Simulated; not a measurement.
# (GaP)2(ZnS)1 [001] superlattice, started as zinc blende: phonon inputs changed, part 2 of 2

Wanted: the effect of changed and faulty phonon settings on (GaP)2(ZnS)1 [001] superlattice, started as zinc blende.

DFT PBE, scalar-relativistic, plane waves, PAW.

So far: Starting point; Modes at Γ.

The structure was built from a prototype and need not be the compound's stable phase.

### 2. Modes at Γ (continued)

Without the LO-TO term. Patterns of degenerate modes are one choice out of their space. Modes at Γ, with each element's share of the kinetic energy:

```tsv
mode	frequency (cm⁻¹)	symmetry	Ga %	P %	S %	Zn %
1	0.0	acoustic	47	21	11	22
2	0.0	acoustic	47	21	11	22
3	0.0	acoustic	47	21	11	22
4	81.4	B1	25	8	5	62
5	86.5	B2	46	12	7	36
6	92.8	B2	65	16	3	16
7	96.6	B1	76	21	1	2
8	170.7	A1	35	11	5	49
9	192.9	A1	61	7	12	21
10	216.9	B1	2	1	83	14
11	255.8	B2	22	2	75	1
12	288.5	A1	19	13	62	6
13	320.2	B2	20	75	4	0
14	347.1	A1	23	67	9	0
15	353.9	B1	25	74	0	0
16	355.3	A1	15	81	2	2
17	362.7	B2	0	74	0	26
18	374.3	B1	25	75	0	0
```

Displacements in mode 4 (81.4 cm⁻¹), the largest set to 1:
```
Ga1 -0.55 -0.55  0.00
Ga2 -0.28 -0.28  0.00
P3  -0.49 -0.49  0.00
P4  -0.18 -0.18  0.00
S5   0.41  0.41  0.00
Zn6  1.00  1.00  0.00
```

Displacements in mode 7 (96.6 cm⁻¹), the largest set to 1:
```
Ga1 -0.82 -0.82  0.00
Ga2  1.00  1.00  0.00
P3  -0.58 -0.58  0.00
P4   0.84  0.84  0.00
S5  -0.21 -0.21  0.00
Zn6 -0.21 -0.21  0.00
```

Before it was imposed, the acoustic sum rule was missed by 1.8e-4 eV/Å² and the charge sum rule by 0.012 e. Small misses are needed for a sound result but don't prove that mesh and cutoff are converged. The lowest optical mode is real, 81.4 cm⁻¹.

The log warns of the k mesh: “the force constants stand on the 8×8×8 k-mesh, whose period is 9.52 times the interband length at k = (0.0000, 0.0000, 0.0000), direct gap 0.867 eV, under 14: take them and everything formed from them as unconverged”.

### 3. Test: finite displacements in a 3×3×3 supercell

The change under test: finite displacements in a 3×3×3 supercell. Against the base run the input also has no field response, no Raman tensors and a cap on SCF iterations.

Contents of input.yaml:

```yaml
crystal:
  lattice:
    - [2.7481987298, 2.7481987298, 0.0]
    - [-2.7699041104, 2.7699041104, 0.0]
    - [2.7590514201, -0.0108526903, 8.2066487209]
  atoms:
    - { symbol: Ga, position: [-0.002761516, 0.002761516, 0.005523032] }
    - { symbol: Ga, position: [0.3307458102, 0.6692541898, 0.3385083795] }
    - { symbol: P, position: [0.4168361071, 0.0831638929, 0.1663277857] }
    - { symbol: P, position: [0.7493189728, 0.7506810272, 0.5013620544] }
    - { symbol: S, position: [0.0821371831, 0.4178628169, 0.8357256338] }
    - { symbol: Zn, position: [0.6737234427, 0.3262765573, 0.6525531147] }
kpoints:
  mp_grid: { grid: [8, 8, 8] }
hamiltonian:
  xc: pbe
scf:
  occupations: { method: fixed }
  max_iter: 50
output:
  eigenvalues: true
phonons:
  method: fd
  supercell: [3, 3, 3]
  temperatures: { t_max: 1000, t_step: 50 }
  qpath:
    path:
      - [[0.0, 0.0, 0.0], [0.0, 0.0, 0.5], [0.47196474, 0.0, 0.73598237]]
      - [[0.52803526, 0.0, 0.26401763], [0.0, 0.0, 0.0], [0.0, 0.52847986, -0.26423993]]
      - [[0.0, 0.47152014, 0.26423993], [0.0, 0.0, 0.5]]
      - [[0.0, 0.0, 0.0], [0.5, 0.0, 0.5], [0.5, 0.5, 0.25], [0.0, 0.5, 0.0], [0.0, 0.0, 0.0], [0.5, 0.5, 0.0], [0.5, 0.5, 0.25]]
    npoints: 10
```

Launch:

```bash
$ dft run input.yaml --threads 4 --pin off --max-ram 14336MiB --backend cpu --events-out ev --progress --plain --runs-dir out
```

Numbers of over 12 decimals in the logs are rounded to 6 here.

What it wrote:

```text
Error: 3 input errors — fix all and re-run
  1. invalid value for `phonons.supercell`: axis 0: the count 3 must divide kpoints.mp_grid.grid dimension 8 — the displaced supercells solve the k-mesh folded onto them, whose points must be the deck's own; the next dimension that the batch's repeats divide is 9
  2. invalid value for `phonons.supercell`: axis 1: the count 3 must divide kpoints.mp_grid.grid dimension 8 — the displaced supercells solve the k-mesh folded onto them, whose points must be the deck's own; the next dimension that the batch's repeats divide is 9
  3. invalid value for `phonons.supercell`: axis 2: the count 3 must divide kpoints.mp_grid.grid dimension 8 — the displaced supercells solve the k-mesh folded onto them, whose points must be the deck's own; the next dimension that the batch's repeats divide is 9
```

Elapsed: 0.03 s, on 4 threads of Arm Neoverse V1, shared host; peak memory 0.031 GiB.

The input was rejected at the start.

The program's message: “Error: 3 input errors — fix all and re-run
  1. invalid value for `phonons.supercell`: axis 0: the count 3 must divide kpoints.mp_grid.grid dimension 8 — the displaced supercells solve the k-mesh fold …”

The fault put into the input: a supercell that doesn't divide the k mesh.

### 4. Summary of results

| Quantity | Value |
| --- | --- |
| highest optical mode at the zone centre (no LO-TO term), base | 374 cm⁻¹ |
| lowest optical zone-centre mode, base | 81.4 cm⁻¹ |

In words: With finite displacements in a 3×3×3 supercell the run was refused at the start: a supercell that doesn't divide the k mesh. With the field response the log warns that the k mesh is coarse for the force constants too, so the frequencies may not be converged. The starting cell was built on a prototype and not taken from a measurement, so the phase need not exist. These are harmonic frequencies at zero temperature: anharmonic shifts, linewidths and thermal expansion are left out.

[Logs are printed without paths, hosts, clocks, repeated set-up lines and the standing remarks that a program may print on its own settings, such as how far it seeks lower states.]

[Hosts, paths, dates, database ids (printed as entryN), source tags and the programs' standing remarks are cut or masked in the printed files.]
